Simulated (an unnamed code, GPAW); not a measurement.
## BaS (001), 8 units: dipole along the normal against field, fitted and tested on a withheld row

System: BaS (001), 8 units, 8 Ba and 8 S in the cell. Cell as run: a = 4.520, b = 4.520, c = 40.433 Å, angles 90.0, 90.0, 90.0°, 16 atoms.

Method: unnamed-code plane waves; layer without images along its normal, relaxation of atoms and in-plane cell; induced dipole against applied field (GPAW 26.7.0 and the unnamed code). Settings shared by all rows: cutoff 400 eV. The levels nearest the Fermi level on the mesh lie 2.01 eV apart, so the slab is gapped there: the smearing puts the Fermi level inside the gap, and from either face the ionisation energy is the work function plus 1.0 eV. Both are Kohn-Sham levels on the mesh, and semilocal gaps are too small, so the affinity tends to come out too large and the ionisation energy too small. The layer's cell and atoms come from the relaxation; spin-orbit coupling and temperature are left out.

The table, with one value held back:

```tsv
field (V/Å)	dipole along the normal (e·Å)
-0.2	-0.473
-0.1	-0.236
-0.05	-0.118
0	0.000
0.05	?
0.1	0.236
0.2	0.473
0.3	0.710
```

Q: Fit the rows given and predict the dipole along the normal at field = 0.05 V/Å.

**Law.** In a weak field the induced dipole is proportional to the field, so the points should lie on a straight line whose intercept is the permanent dipole. In symbols, p = c0 + c1 F, with dipole along the normal in e·Å.

**Fit.** Least squares on 7 rows: the means are 0.0357143 for F and 0.0845714 for the value; the sums about the means are Sxx = 0.183571 and Sxy = 0.434157. So c1 = Sxy/Sxx = 2.36506 and c0 = 0.0845714 − c1 × 0.0357143 = 1.0506e-4.

```tsv
field (V/Å)	computed	fit	computed − fit
-0.2	-0.473	-0.4729	-0.0001
-0.1	-0.236	-0.2364	0.0004
-0.05	-0.118	-0.1181	0.0001
0	0.000	0.0001	-0.0001
0.1	0.236	0.2366	-0.0006
0.2	0.473	0.4731	-0.0001
0.3	0.710	0.7096	0.0004
```

The slope, 2.37 e Å²/V, is the response of the cell; times 14.40 eV Å it is a polarisability volume α of 34.1 Å³. Over the cell's area of 20.43 Å², 4πα/A = 20.9 Å, which in a slab model is d (1 − 1/ε).

**Prediction.** At field = 0.05 V/Å the law predicts 0.1184 e·Å. The computed value is 0.118 e·Å, within one unit of its last digit of the prediction. The row lies between fitted rows, so this is an interpolation. The miss is of the size of the rounding of the printed values.

Wall times in the study that this comes from, which may hold more runs than are used here (GPAW, whole script, PBE, BaS, 16 atoms, k-mesh 6×6, cutoff 400 eV): 8 runs, 16 to 75 min each, on 1 thread of Arm Neoverse N1, shared host.

[Logs are printed without paths, hosts, clocks, repeated set-up lines and the standing remarks that a program may print on its own settings, such as how far it seeks lower states.]

[Hosts, paths, dates, database ids (printed as entryN), source tags and the programs' standing remarks are cut or masked in the printed files.]
